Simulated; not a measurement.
**(10,0) carbon nanotube bundle (120 atoms): cost and accuracy of settings**

Aim: see how far forces, energy and pressure of (10,0) carbon nanotube bundle (120 atoms) move when the settings change, and what each change costs. A setting counts as converged where the r.m.s. difference of forces stays under 1 % of the r.m.s. force.

Calculated with an electronic-structure code; Kohn-Sham DFT, PBE+D3(BJ), PAW (set soft_2), plane waves.

## (1) The structure

The cell holds 120 atoms: 120 C. Its edges and angles: a = 11.130 Å, b = 11.130 Å, c = 12.544 Å, α = 90.0°, β = 90.0°, γ = 120.0°. It derives from C (graphene). Graphene sheet (a = 2.46 Å) rolled into a (10,0) tube of diameter 7.83 Å, 3 periods, hexagonal bundle with 3.3 Å between walls; minimised with a classical potential (one cell length free).

## (2) Plane-wave single point

This run is the reference for what follows, at a cutoff of 420 eV.

Contents of input.yaml:

```yaml
crystal:
  lattice:
    - [11.13042, 0.0, 0.0]
    - [-5.56521, 9.63923, 0.0]
    - [0.0, 0.0, 12.54398]
  atoms:
    - { symbol: C, position: [0.34999, 0.0, 0.12038] }
    - { symbol: C, position: [0.39614, 0.12548, 0.06532] }
    - { symbol: C, position: [0.40342, 0.23893, 0.12036] }
    - { symbol: C, position: [0.37068, 0.3288, 0.06531] }
    - { symbol: C, position: [0.39614, 0.12548, 0.28703] }
    - { symbol: C, position: [0.40342, 0.23893, 0.23199] }
    - { symbol: C, position: [0.30213, 0.38709, 0.12036] }
    - { symbol: C, position: [0.20375, 0.4075, 0.06533] }
    - { symbol: C, position: [0.37068, 0.3288, 0.28704] }
    - { symbol: C, position: [0.30213, 0.38709, 0.23199] }
    - { symbol: C, position: [0.08496, 0.38709, 0.12036] }
    - { symbol: C, position: [0.95813, 0.3288, 0.06531] }
    - { symbol: C, position: [0.20375, 0.4075, 0.28702] }
    - { symbol: C, position: [0.08496, 0.38709, 0.23199] }
    - { symbol: C, position: [0.83551, 0.23893, 0.12036] }
    - { symbol: C, position: [0.72935, 0.12548, 0.06532] }
    - { symbol: C, position: [0.95813, 0.3288, 0.28704] }
    - { symbol: C, position: [0.83551, 0.23893, 0.23199] }
    - { symbol: C, position: [0.65001, 0.0, 0.12038] }
    - { symbol: C, position: [0.60386, 0.87452, 0.06532] }
    - { symbol: C, position: [0.72935, 0.12548, 0.28703] }
    - { symbol: C, position: [0.65001, 0.0, 0.23197] }
    - { symbol: C, position: [0.59658, 0.76107, 0.12036] }
    - { symbol: C, position: [0.62932, 0.6712, 0.06531] }
    - { symbol: C, position: [0.60386, 0.87452, 0.28703] }
    - { symbol: C, position: [0.59658, 0.76107, 0.23199] }
    - { symbol: C, position: [0.69787, 0.61291, 0.12036] }
    - { symbol: C, position: [0.79625, 0.5925, 0.06533] }
    - { symbol: C, position: [0.62932, 0.6712, 0.28704] }
    - { symbol: C, position: [0.69787, 0.61291, 0.23199] }
    - { symbol: C, position: [0.91504, 0.61291, 0.12036] }
    - { symbol: C, position: [0.04187, 0.6712, 0.06531] }
    - { symbol: C, position: [0.79625, 0.5925, 0.28702] }
    - { symbol: C, position: [0.91504, 0.61291, 0.23199] }
    - { symbol: C, position: [0.16449, 0.76107, 0.12036] }
    - { symbol: C, position: [0.27065, 0.87452, 0.06532] }
    - { symbol: C, position: [0.04187, 0.6712, 0.28704] }
    - { symbol: C, position: [0.16449, 0.76107, 0.23199] }
    - { symbol: C, position: [0.27065, 0.87452, 0.28703] }
    - { symbol: C, position: [0.34999, 0.0, 0.23197] }
    - { symbol: C, position: [0.34999, 0.0, 0.45371] }
    - { symbol: C, position: [0.39614, 0.12548, 0.39865] }
    - { symbol: C, position: [0.40342, 0.23893, 0.45369] }
    - { symbol: C, position: [0.37068, 0.3288, 0.39865] }
    - { symbol: C, position: [0.39614, 0.12548, 0.62037] }
    - { symbol: C, position: [0.40342, 0.23893, 0.56532] }
    - { symbol: C, position: [0.30213, 0.38709, 0.4537] }
    - { symbol: C, position: [0.20375, 0.4075, 0.39867] }
    - { symbol: C, position: [0.37068, 0.3288, 0.62037] }
    - { symbol: C, position: [0.30213, 0.38709, 0.56532] }
    - { symbol: C, position: [0.08496, 0.38709, 0.4537] }
    - { symbol: C, position: [0.95813, 0.3288, 0.39865] }
    - { symbol: C, position: [0.20375, 0.4075, 0.62035] }
    - { symbol: C, position: [0.08496, 0.38709, 0.56532] }
    - { symbol: C, position: [0.83551, 0.23893, 0.45369] }
    - { symbol: C, position: [0.72935, 0.12548, 0.39865] }
    - { symbol: C, position: [0.95813, 0.3288, 0.62037] }
    - { symbol: C, position: [0.83551, 0.23893, 0.56532] }
    - { symbol: C, position: [0.65001, 0.0, 0.45371] }
    - { symbol: C, position: [0.60386, 0.87452, 0.39865] }
    - { symbol: C, position: [0.72935, 0.12548, 0.62037] }
    - { symbol: C, position: [0.65001, 0.0, 0.56531] }
    - { symbol: C, position: [0.59658, 0.76107, 0.45369] }
    - { symbol: C, position: [0.62932, 0.6712, 0.39865] }
    - { symbol: C, position: [0.60386, 0.87452, 0.62037] }
    - { symbol: C, position: [0.59658, 0.76107, 0.56532] }
    - { symbol: C, position: [0.69787, 0.61291, 0.4537] }
    - { symbol: C, position: [0.79625, 0.5925, 0.39867] }
    - { symbol: C, position: [0.62932, 0.6712, 0.62037] }
    - { symbol: C, position: [0.69787, 0.61291, 0.56532] }
    - { symbol: C, position: [0.91504, 0.61291, 0.4537] }
    - { symbol: C, position: [0.04187, 0.6712, 0.39865] }
    - { symbol: C, position: [0.79625, 0.5925, 0.62035] }
    - { symbol: C, position: [0.91504, 0.61291, 0.56532] }
    - { symbol: C, position: [0.16449, 0.76107, 0.45369] }
    - { symbol: C, position: [0.27065, 0.87452, 0.39865] }
    - { symbol: C, position: [0.04187, 0.6712, 0.62037] }
    - { symbol: C, position: [0.16449, 0.76107, 0.56532] }
    [... 36 atom lines left out ...]
    - { symbol: C, position: [0.16449, 0.76107, 0.78703] }
    - { symbol: C, position: [0.27065, 0.87452, 0.73199] }
    - { symbol: C, position: [0.04187, 0.6712, 0.9537] }
    - { symbol: C, position: [0.16449, 0.76107, 0.89866] }
    - { symbol: C, position: [0.27065, 0.87452, 0.9537] }
    - { symbol: C, position: [0.34999, 0.0, 0.89864] }
kpoints:
  mp_grid: { grid: [2, 2, 1] }
hamiltonian:
  xc: pbe
  dispersion: d3bj
scf:
  occupations: { method: fermi_dirac, width: 0.05 }
output:
  forces: true
  stress: true
  populations: true
  dos:
    method: { smearing: { sigma: 0.08 } }
    de: 0.1
    projected: { site_lists: { C: [C] } }
  eigenvalues: true
  write_density: true
  write_potential: true
  volumetric_format: npy
```

Launch:

```console
> dft run input.yaml --threads 4 --pin off --max-ram 15872MiB --backend cpu --events-out ev --progress --plain --runs-dir out
```

Numbers of over 12 decimals in the logs are rounded to 6 here.

Log:

```text
Warning: the atoms were moved onto the symmetric positions of the space group found under crystal.symmetry.tolerance 1.0e-5 (fractional; no operation is sought that the atoms, as they stand in a round, miss by more than twice it, and no atom is moved by as much as it), and the run uses the moved positions. [...]
Engine: dft, aarch64-unknown-linux-gnu
Pseudopotentials: kind: paw
Pseudopotential: C, paw, valence charge 4, recommended cutoff 420 eV (normal), C.paw
[... 5 lines on functional and potentials left out ...]
Crystal: 120 atoms, lattice volume = 1345.827 Å³
Basis set: ecut = 420 eV, 26267 PW (Γ), exchange–correlation on 150×150×180 points (8 copies of the dense FFT grid, shifted against one another)
Bands: 360, of which v1, the nominal top of the filled ones, is band 240 counted from 1 (239 counted from 0)
Symmetry: 24 space group operations
Space group: Cmmm (ITA 65), of the structure as read, at distance tolerance 1.1e-4 Å
k-points: 3 of 4
[... 3 lines on functional and potentials left out ...]
Initial density: superposition of atomic densities (neutral atoms: chi_scale 0, normalization atom), corrected by the library's trained network
Initial wavefunctions: pseudopotential atomic-orbital guess
Functional: x = pbe(κ = 0.804, μ = 0.219515), c = pbe(β = 0.066725)
SCF iter   1: F=—  HF=-30107.349458 eV  |F-HF|=—  |Δ(HF+E_count)|=         —  Δρ=4.76e-3  dr2=2.56e-1  ethr=1.77e-3  ⟨swp⟩=7.0  Hψ=4871  notcnv=0  defer=237
preconditioner: auto → LDOS  [insulator: Δε(μ)=0.219 eV  Ē_g=15.383 eV  σ=0.050 eV  W_gap=0.78  n_scr=266 (ndim 8)  ℏωp=22.2 eV  f_vac=0.244  D(μ)=2.91/eV (n_scr^D=2)  ε∞_Penn≈3.1  β→1.0]
SCF iter   2: F=—  HF=-30107.533479 eV  |F-HF|=—  |Δ(HF+E_count)|=   1.84e-1  Δρ=2.78e-3  dr2=3.38e-1  ethr=5.33e-5  ⟨swp⟩=2.0  Hψ=1952  notcnv=0  defer=311
SCF iter   3: F=—  HF=-30107.449029 eV  |F-HF|=—  |Δ(HF+E_count)|=   8.44e-2  Δρ=8.55e-4  dr2=3.80e-2  ethr=5.33e-5  ⟨swp⟩=2.0  Hψ=1391  notcnv=0  defer=311
SCF iter   4: F=—  HF=-30107.438441 eV  |F-HF|=—  |Δ(HF+E_count)|=   1.06e-2  Δρ=2.41e-4  dr2=1.52e-3  ethr=7.91e-6  ⟨swp⟩=2.0  Hψ=1285  notcnv=0  defer=311
SCF iter   5: F=—  HF=-30107.437910 eV  |F-HF|=—  |Δ(HF+E_count)|=   5.31e-4  Δρ=3.34e-5  dr2=2.38e-5  ethr=3.16e-7  ⟨swp⟩=2.0  Hψ=1418  notcnv=0  defer=311
SCF iter   6: F=—  HF=-30107.437105 eV  |F-HF|=—  |Δ(HF+E_count)|=   8.05e-4  Δρ=7.22e-6  dr2=7.13e-7  ethr=4.97e-9  ⟨swp⟩=2.0  Hψ=1582  notcnv=0  defer=311
SCF iter   7: F=—  HF=-30107.437105 eV  |F-HF|=—  |Δ(HF+E_count)|=   2.44e-7  Δρ=2.56e-6  dr2=1.38e-7  ethr=2.08e-11  ⟨swp⟩=27.7  Hψ=12814  notcnv=0
SCF iter   8: F=-30107.437105 eV  HF=-30107.437105 eV  |F-HF|=1.81e-9  |Δ(HF+E_count)|=   1.39e-8  Δρ=5.34e-7  dr2=3.54e-9  ethr=2.08e-11  ⟨swp⟩=9.0  Hψ=6610  notcnv=0
SCF 1 converged in 8 iterations: F = -30107.437105 eV  dr2 = 3.54e-9
  greatest PAW one-centre occupation: 0.682 electrons in one spin orbital (limit 2), on the C atom at site 98 (counted from 0), in its partial waves of l = 0
WARN: The output density's exchange-correlation potential varies sharply where the density is thin. Do not read a vacuum level from v_tot or v_xc, or from such a field of the output density. On a cell that repeats whose density bears no net charge and no dipole along the vacuum's axis use v_es (v_loc + v_h of the components); [...]
SCF converged after 8 iterations
Free energy (F): -30107.437105 eV
Harris-Foulkes:  -30107.437105 eV  (|F-HF|=1.81e-9)
Internal energy: -30107.411843 eV  (E = F + TS)
E sigma→0 (E₀):  -30107.424474 eV
Entropy (-TS):   -0.025262 eV (-0.211 meV/atom)
Fermi energy:    4.779435 eV
--- Per-component energies (eV) ---
  E_band       = -2220.341308
  E_kinetic    = 11072.108616
  E_local      = -32831.750511  (includes V_loc(G=0)·N_el)
  E_nonlocal   = 3316.709580
  E_hartree    = 12119.573651
  E_xc         = -5798.873989
  E_vxc        = -7181.654571  (∫ρ·V_xc dr)
  E_paw        = -11936.463413  (= ΣΔE_a)
  E_vpaw       = -834.904219  (= ΣTr[D̂ρ^β])
  E_aug_tail   = 0.001074  (compensation charges beyond the density's cutoff)
  E_ewald      = -6034.222433
  E_disp       = -14.494418  (pairwise vdW)
  E_smearing   = -0.025262  (= −TS)
  E_closure    = 0.000000  (closes the sum)
  Σ components = -30107.437105   (vs F -30107.437105, Δ=0.00e0)
--- Forces (eV/Å), atoms counted from 1 ---
  atom   1  C      0.22617868    -0.00000000    -0.08004235
  atom   2  C      0.20618370     0.07707292     0.08114040
  atom   3  C      0.18054816     0.12624682    -0.09105034
  atom   4  C      0.14778013     0.17532744     0.08317847
  atom   5  C      0.20618370     0.07707292    -0.08114040
  atom   6  C      0.18054816     0.12624682     0.09105034
  atom   7  C      0.06073451     0.22588774    -0.07991274
  atom   8  C      0.00000000     0.22876858     0.08400318
  atom   9  C      0.14778013     0.17532744    -0.08317847
  atom  10  C      0.06073451     0.22588774     0.07991274
  atom  11  C     -0.06073451     0.22588774    -0.07991274
  atom  12  C     -0.14778013     0.17532744     0.08317847
  atom  13  C      0.00000000     0.22876858    -0.08400318
  atom  14  C     -0.06073451     0.22588774     0.07991274
[...]
atom 119  C      0.20618370    -0.07707292    -0.08114040
  atom 120  C      0.22617868    -0.00000000     0.08004235
  max |Σ_I F_I| component: 8.88e-16 eV/Å
--- Stress (GPa, compression-positive) ---
        5.853476      -0.000000       0.000000
        0.000000       5.962823      -0.000000
       -0.000000      -0.000000      22.607155
  P = ⅓ Tr σ = 11.4745 GPa (114.745 kbar)
--- Band table (eV) ---
  k-point 0: bands = ["-15.3836", "-15.1301", "-15.1211", "-14.6996", [... 344 levels ...], "13.4690", "13.4690", "13.4706", "13.4706", "13.6486", "13.6486", "13.6540", "13.6540", "13.7122", "13.7190", "13.8945", "13.9812"]
  k-point 1: bands = ["-15.3416", "-15.1917", "-15.1407", "-14.6593", [... 344 levels ...], "13.3492", "13.3492", "13.3805", "13.3805", "13.5202", "13.5202", "13.5693", "13.5693", "13.6291", "13.6815", "13.6815", "13.7463"]
  k-point 2: bands = ["-15.3439", "-15.1837", "-15.1455", "-14.6615", [... 344 levels ...], "13.3123", "13.4026", "13.4114", "13.4114", "13.4849", "13.4951", "13.4951", "13.6122", "13.6122", "13.6628", "13.7368", "13.7368"]
--- Löwdin populations: 120 sites ---
  site symbol       q [e]
     0      C      3.9606
     1      C      3.9597
     2      C      3.9592
[...]
119      C      3.9606
  spilling = 0.010036 (of n_electrons = 480.000000)
```

The job ended after 80 s (4 threads of Arm Neoverse V2, shared host; peak memory 6.6 GiB; 5.1 min of CPU time).

The program notes that positions were snapped to a detected symmetry and the exchange-correlation potential is rough where the density is thin.

The run gave:

| Quantity | Value |
| --- | --- |
| free energy | -30107.4371 eV |
| free energy per atom | -250.8953 eV/atom |
| SCF cycles | 8 |
| pressure | 11.47 GPa |
| r.m.s. force component | 0.1393 eV/Å |
| longest force | 0.2472 eV/Å |
| Fermi energy | 4.779 eV |
| levels partly filled by over 2 per cent | 3 |
| spilling of the projection | 0.01004 |

The r.m.s. force component of 0.14 eV/Å and the pressure of 11 GPa set the scale for the differences below.

## (3) Γ point alone

Γ alone is the cheapest sampling; it is sound only if the cell is large enough.

input.yaml, the sections that differ from step 2:

```yaml
kpoints:
  mp_grid: { grid: [1, 1, 1] }
output:
  forces: true
  stress: true
  populations: intrinsic
  dos:
    method: { smearing: { sigma: 0.08 } }
    de: 0.1
    projected: { site_lists: { C: [C] } }
  eigenvalues: true
# crystal, hamiltonian, scf: as in step 2
```

Log:

```text
[...]
Crystal: 120 atoms, lattice volume = 1345.827 Å³
Basis set: ecut = 420 eV, 26267 PW (Γ), exchange–correlation on 150×150×180 points (8 copies of the dense FFT grid, shifted against one another)
Bands: 360, of which v1, the nominal top of the filled ones, is band 240 counted from 1 (239 counted from 0)
Symmetry: 24 space group operations
[...]
k-points: 1
[...]
SCF iter   1: F=—  HF=-30107.272020 eV  |F-HF|=—  |Δ(HF+E_count)|=         —  Δρ=4.69e-3  dr2=2.32e-1  ethr=1.77e-3  ⟨swp⟩=7.0  Hψ=1664  notcnv=0  defer=80
[...]
SCF iter   8: F=-30107.355774 eV  HF=-30107.355774 eV  |F-HF|=8.05e-8  |Δ(HF+E_count)|=   8.97e-8  Δρ=3.04e-6  dr2=9.45e-8  ethr=2.08e-11  ⟨swp⟩=21.0  Hψ=3333  notcnv=0
SCF 1 converged in 8 iterations: F = -30107.355774 eV  dr2 = 9.45e-8
[...]
SCF converged after 8 iterations
Free energy (F): -30107.355774 eV
[...]
Internal energy: -30107.333536 eV  (E = F + TS)
E sigma→0 (E₀):  -30107.344655 eV
Entropy (-TS):   -0.022239 eV (-0.185 meV/atom)
Fermi energy:    4.886508 eV
[...]
--- Forces (eV/Å), atoms counted from 1 ---
  atom   1  C      0.19666033    -0.00000000    -0.19354831
  atom   2  C      0.25108109    -0.00111632     0.02589104
  atom   3  C      0.12901728     0.19733794    -0.09291910
  atom   4  C      0.14196736     0.15629247     0.13940837
  atom   5  C      0.25108109    -0.00111632    -0.02589104
  atom   6  C      0.12901728     0.19733794     0.09291910
  atom   7  C      0.09295962     0.22321087    -0.03797334
  atom   8  C      0.00000000     0.21391145     0.11746191
  atom   9  C      0.14196736     0.15629247    -0.13940837
  atom  10  C      0.09295962     0.22321087     0.03797334
  atom  11  C     -0.09295962     0.22321087    -0.03797334
  atom  12  C     -0.14196736     0.15629247     0.13940837
  atom  13  C     -0.00000000     0.21391145    -0.11746191
  atom  14  C     -0.09295962     0.22321087     0.03797334
[...]
atom 119  C      0.25108109     0.00111632    -0.02589104
  atom 120  C      0.19666033    -0.00000000     0.19354831
  max |Σ_I F_I| component: 8.37e-17 eV/Å
--- Stress (GPa, compression-positive) ---
        5.860299      -0.000000      -0.000000
       -0.000000       5.934941       0.000000
       -0.000000       0.000000      22.650204
  P = ⅓ Tr σ = 11.4818 GPa (114.818 kbar)
--- Band table (eV) ---
[...]
--- intrinsic populations: 120 sites ---
  site symbol       q [e]
     0      C      3.9997
     1      C      4.0014
     2      C      3.9979
[...]
119      C      3.9997
  spilling = 0.000000 (of n_electrons = 480.000000)
```

Run time: 18 s. Hardware: 4 threads; peak memory 1.6 GiB; 69 s of CPU time.

Forces differ from the reference by 47 meV/Å r.m.s., 34 % of their size, far over a tolerance of 1 %; the energy by +0.68 meV/atom. The setting is coarser than the default on purpose.

## (4) Functional LDA (no dispersion)

LDA has no gradient correction and tends to overbind. Besides, the dispersion term is dropped.

This step: Kohn-Sham DFT, LDA, PAW (set soft_2), plane waves.

input.yaml, the sections that differ from step 3:

```yaml
kpoints:
  mp_grid: { grid: [2, 2, 1] }
hamiltonian:
  xc: lda
output:
  forces: true
  stress: true
  populations: true
  dos:
    method: { smearing: { sigma: 0.08 } }
    de: 0.1
    projected: { site_lists: { C: [C] } }
  eigenvalues: true
# crystal, scf: as in step 3
```

Log:

```text
[...]
Crystal: 120 atoms, lattice volume = 1345.827 Å³
Basis set: ecut = 420 eV, 26267 PW (Γ)
Bands: 360, of which v1, the nominal top of the filled ones, is band 240 counted from 1 (239 counted from 0)
Symmetry: 24 space group operations
[...]
k-points: 3 of 4
[...]
SCF iter   1: F=—  HF=-29138.392528 eV  |F-HF|=—  |Δ(HF+E_count)|=         —  Δρ=6.15e-3  dr2=3.19e-1  ethr=1.77e-3  ⟨swp⟩=8.7  Hψ=5241  notcnv=0  defer=222
[...]
SCF iter   7: F=—  HF=-29138.401849 eV  |F-HF|=—  |Δ(HF+E_count)|=   5.26e-7  Δρ=2.39e-6  dr2=1.07e-7  ethr=2.08e-11  ⟨swp⟩=23.0  Hψ=9178  notcnv=0
SCF iter   8: F=-29138.401849 eV  HF=-29138.401849 eV  |F-HF|=7.35e-10  |Δ(HF+E_count)|=   1.95e-8  Δρ=5.89e-7  dr2=3.70e-9  ethr=2.08e-11  ⟨swp⟩=4.0  Hψ=2825  notcnv=0
SCF 1 converged in 8 iterations: F = -29138.401849 eV  dr2 = 3.70e-9
[...]
SCF converged after 8 iterations
Free energy (F): -29138.401849 eV
[...]
Internal energy: -29138.370018 eV  (E = F + TS)
E sigma→0 (E₀):  -29138.385933 eV
Entropy (-TS):   -0.031831 eV (-0.265 meV/atom)
Fermi energy:    4.481174 eV
[...]
Σ components = -29138.401849   (vs F -29138.401849, Δ=0.00e0)
--- Forces (eV/Å), atoms counted from 1 ---
  atom   1  C      0.08512487    -0.00000000    -0.07412482
  atom   2  C      0.03917592     0.03117002     0.07872704
  atom   3  C      0.03288091     0.01517790    -0.09181419
  atom   4  C      0.06432181     0.05447792     0.08301354
[...]
atom 120  C      0.08512487    -0.00000000     0.07412482
  max |Σ_I F_I| component: 5.55e-17 eV/Å
--- Stress (GPa, compression-positive) ---
        1.256301       0.000000      -0.000000
       -0.000000       1.307841      -0.000000
        0.000000       0.000000      13.180396
  P = ⅓ Tr σ = 5.2482 GPa (52.482 kbar)
--- Band table (eV) ---
[...]
--- Löwdin populations: 120 sites ---
  site symbol       q [e]
     0      C      3.9629
     1      C      3.9615
     2      C      3.9608
[...]
119      C      3.9629
  spilling = 0.009561 (of n_electrons = 480.000000)
```

It took 70 s on 4 threads; peak memory 6.4 GiB; 4.5 min of CPU time.

Keys that differ from the reference: hamiltonian.dispersion removed and hamiltonian.xc = "lda".

Forces differ from the reference by 96 meV/Å r.m.s., 69 % of their size; the pressure by -6.2 GPa.

[end of part 1 of 3]

[Logs are printed without paths, hosts, clocks, repeated set-up lines and the standing remarks that a program may print on its own settings, such as how far it seeks lower states.]

[Hosts, paths, dates, database ids (printed as entryN), source tags and the programs' standing remarks are cut or masked in the printed files.]
